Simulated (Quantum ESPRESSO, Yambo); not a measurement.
# Te2W (2H monolayer): G0W0 with and without spin-orbit coupling, part 2 of 2

Is the spin-orbit change of the gap of Te2W (2H monolayer) the same in DFT and in GW?

Quantum ESPRESSO 7.5 and Yambo 5.3.0; PBE and many-body steps on it, plane waves. Known limits of the many-body steps: not at the basis limit; no spin-orbit coupling in some runs.

So far. Step 4 (Scalar-relativistic): The gap on the mesh goes from 1.05 eV to 1.76 eV, a correction of +0.71 eV. Step 5 (Empty states on the mesh, 6×6×1 mesh, 184 bands): On this mesh the gap is 0.736 eV.

### 6. Conversion and set-up

This step: Yambo 5.3.0; conversion and set-up on PBE with spin-orbit coupling, plane waves, norm-conserving pseudopotentials.

On the command line:

```sh
$ (cd o/x.save; p2y > p2y.log; mv SAVE ../..); yambo > setup.log
```

What it wrote:

```text
 Yambo, version 5.3.0

 [02] CORE Variables Setup
 =========================

  [02.01] Unit cells
  ==================

  Cell kind             :  HCP
  Atoms in the cell     :  W  Te
  number of W  atoms    :  1
  number of Te atoms    :  2

  List of atomic masses
  Mass of W     :  183.8400
  Mass of Te    :  127.6000

  List of atomic coordinates    : [cc]
  W1       : -0.27368E-09   3.8876       16.063      order 1
  Te1       :   3.36672   1.94378  19.49423  order 2
  Te2       :   3.36672   1.94378  12.63112  order 3

[...]
BZ  Q-points                                      :   36

 K/Q-points units:
 rlu = crystal or reduced units; cc = cartesian coordinates; iku = interal k-units

 Q [1]          [rlu]:  0.000000  0.000000  0.000000
 Q [2]          [rlu]: -0.18143E-16  0.16667       0.0000
 Q [3]          [rlu]: -0.36286E-16  0.33333       0.0000
 Q [4]          [rlu]:  0.54429E-16 -0.50000       0.0000
 Q [5]          [rlu]:  0.166667  0.166667  0.000000
 Q [6]          [rlu]:  0.166667  0.333333  0.000000
 Q [7]          [rlu]:  0.333333  0.333333  0.000000

  [03.01] X indexes
  =================

   [03.01.01] Sigma indexes
   ========================

 [06] Game Over & Game summary
```

### 7. With spin-orbit coupling

This step: G0W0 on PBE with spin-orbit coupling, plane waves, norm-conserving pseudopotentials.

Input file gw3.in:

```
HF_and_locXC
gw0
dyson
ppa
em1d
rim_cut
rim_w
RandQpts= 3000000
RandGvec= 100 RL
CUTGeo= "slab z"
RandGvecW= 9 RL
EXXRLvcs= 88 Ry
VXCRLvcs= 352 Ry
Chimod= "HARTREE"
% BndsRnXp
 1 | 184 |
%
NGsBlkXp= 5.5 Ry
% LongDrXp
 1 | 1 | 0 |
%
% GbndRnge
 1 | 184 |
%
DysSolver= "n"
ExtendOut
PPAPntXp= 27.21138 eV
% QPkrange
 7 | 7 | 59 | 66 |
 1 | 1 | 59 | 66 |
%
```

On the command line:

```sh
$ OMP_NUM_THREADS=1 mpirun -n 4 yambo -F gw3.in -J gw3 -C gw3 > gw3.log
```

What it wrote:

```text
 Yambo, version 5.3.0

 [02] CORE Variables Setup
 =========================

  [... cell, symmetries and grids as in the set-up ...]

  [02.05] Energies & Occupations
  ==============================

  [X] === General ===
  [X] Electronic Temperature                        :  0.000000  0.000000 [eV K]
  [X] Bosonic    Temperature                        :  0.000000  0.000000 [eV K]
  [X] Finite Temperature mode                       : no
  [X] El. density                                   :  0.33169E+24 [cm-3]
  [X] Fermi Level                                   :  3.192392 [eV]

  [X] === Gaps and Widths ===
  [X] Conduction Band Min                           :  0.736454 [eV]
  [X] Valence Band Max                              :  0.000000 [eV]
  [X] Filled Bands                                  :   62
  [X] Empty Bands                                   :   63  184
  [X] Direct Gap                                    :  0.736454 [eV]
  [X] Direct Gap localized at k                     :   7
  [X] Indirect Gap                                  :  0.736454 [eV]
  [X] Indirect Gap between kpts                     :   7   7
  [X] Last valence band width                       :  1.018386 [eV]
  [X] 1st conduction band width                     :  1.641566 [eV]

 [03] Transferred momenta grid and indexing
 ==========================================

 IBZ Q-points                                      :   7
 BZ  Q-points                                      :   36

 K/Q-points units:
 rlu = crystal or reduced units; cc = cartesian coordinates; iku = interal k-units

 Q [1]          [rlu]:  0.000000  0.000000  0.000000
 Q [2]          [rlu]: -0.18143E-16  0.16667       0.0000
 Q [3]          [rlu]: -0.36286E-16  0.33333       0.0000
[...]
RL volume               :  0.196647 [a.u.]
  Integrated volume       :  0.196638 [a.u.]

  [09.03] RIM integrals
  =====================

  Comparison between head Wc = W - v averages: < Wc > [au] RIM-W/RIM

   < -Wc [Q = 1] > 0.441295E-1 0.968501E-4 * < -Wc [Q = 2] > 0.005429 0.005247
   < -Wc [Q = 3] > 0.968129E-3 0.949842E-3 * < -Wc [Q = 4] > 0.329739E-3 0.326366E-3
   < -Wc [Q = 5] > 0.001405 0.001372 * < -Wc [Q = 6] > 0.464400E-3 0.459302E-3
   < -Wc [Q = 7] > 0.222656E-3 0.221215E-3

  Comparison between head Wc = W - v averages: < Wc > [au] RIM-W/RIM

   < -Wc [G = 1,G`=0] > 0.441295E-1 0.968501E-4 * < -Wc [G = 2,G`=0] >-0.002467 0.000000
   < -Wc [G = 3,G`=0] >-0.002467 0.000000 * < -Wc [G = 4,G`=0] >-0.349547E-4  0.00000
   < -Wc [G = 5,G`=0] >-0.349547E-4  0.00000 * < -Wc [G = 6,G`=0] > 0.174954E-3  0.00000
   < -Wc [G = 7,G`=0] > 0.174954E-3  0.00000 * < -Wc [G = 8,G`=0] >-0.175309E-4  0.00000
   < -Wc [G = 9,G`=0] >-0.175309E-4  0.00000

 [10] G0W0 (W PPA)
 =================

 [  GW  ] Bands range     :    1  184
 [GW/PPA] G damping       :  0.100000 [eV]

 QP @ state[ 1 ] K range:  1  1
 QP @ state[ 1 ] b range:   59   66
 QP @ state[ 2 ] K range:   7   7
 QP @ state[ 2 ] b range:   59   66

  Sc/G bands                                       :    1  184
  Sc/G damping                                     :  0.100000 ev
  Sc bands terminator                              : no
  Sx RL components                                 :  17501

  QP @ state[ 1 ] K range                          :  1  1
  QP @ state[ 1 ] b range                          :   59   66
  QP @ state[ 2 ] K range                          :   7   7
  QP @ state[ 2 ] b range                          :   59   66
  GF energies kind                                 : Perdew, Burke & Ernzerhof(X)+Perdew, Burke & Ernzerhof(C)
  GF WF`s kind                                     : Perdew, Burke & Ernzerhof(X)+Perdew, Burke & Ernzerhof(C)
  Xs energies kind                                 : Perdew, Burke & Ernzerhof(X)+Perdew, Burke & Ernzerhof(C)
  Xs WF`s kind                                     : Perdew, Burke & Ernzerhof(X)+Perdew, Burke & Ernzerhof(C)

 [14] Game Over & Game summary
```

This step gave:

* G0W0 gap on the points computed: 1.423 eV
* starting gap on the mesh: 0.7365 eV
* k of the valence top: 0.3333, 0.3333, 0
* k of the conduction bottom: 0.3333, 0.3333, 0
* least direct G0W0 gap on the computed points: 1.423 eV
* Z at the valence top: 0.7231
* Z at the conduction bottom: 0.7156

Against G0W0 in Yambo (6×6×1 mesh, 92 bands, screening to 74.8 eV, Godby-Needs plasmon pole), the gap moves by −0.341 eV.

### 8. The runs together

```tsv
run	mesh	bands	screening cutoff (eV)	DFT gap (eV)	gap on the mesh (eV)	direct (eV)
scalar-relativistic	6×6×1	92	74.8	1.052	1.763	1.763
with spin-orbit coupling	6×6×1	184	74.8	0.736	1.423	1.423
```

### 9. What came out

```json
{"scalar-relativistic": "1.763 eV", "with spin-orbit coupling": "1.423 eV", "known limits": "not at the basis limit; no spin-orbit coupling in some runs"}
```

What this shows: With spin-orbit coupling: −0.341 eV against scalar-relativistic, −0.315 eV of it in the start. Bands and cutoff are finite, so the gap is not at the basis limit. The miss can reach some tenths of an eV and take either sign; the mesh is an error of its own. In the G0W0 runs levels were corrected at 2 k points alone, so a gap called «on the mesh» is the least over those, and an edge elsewhere would be missed.

[Paths, hosts, dates, memory and timing lines, banners, echoed tables and standing remarks are left out of the program output.]

[Logs are printed without paths, hosts, clocks, repeated set-up lines and the standing remarks that a program may print on its own settings, such as how far it seeks lower states.]

[Runs of the session that timed out or met a known fault of the program may be left out.]

[Hosts, paths, dates, database ids (printed as entryN), source tags and the programs' standing remarks are cut or masked in the printed files.]
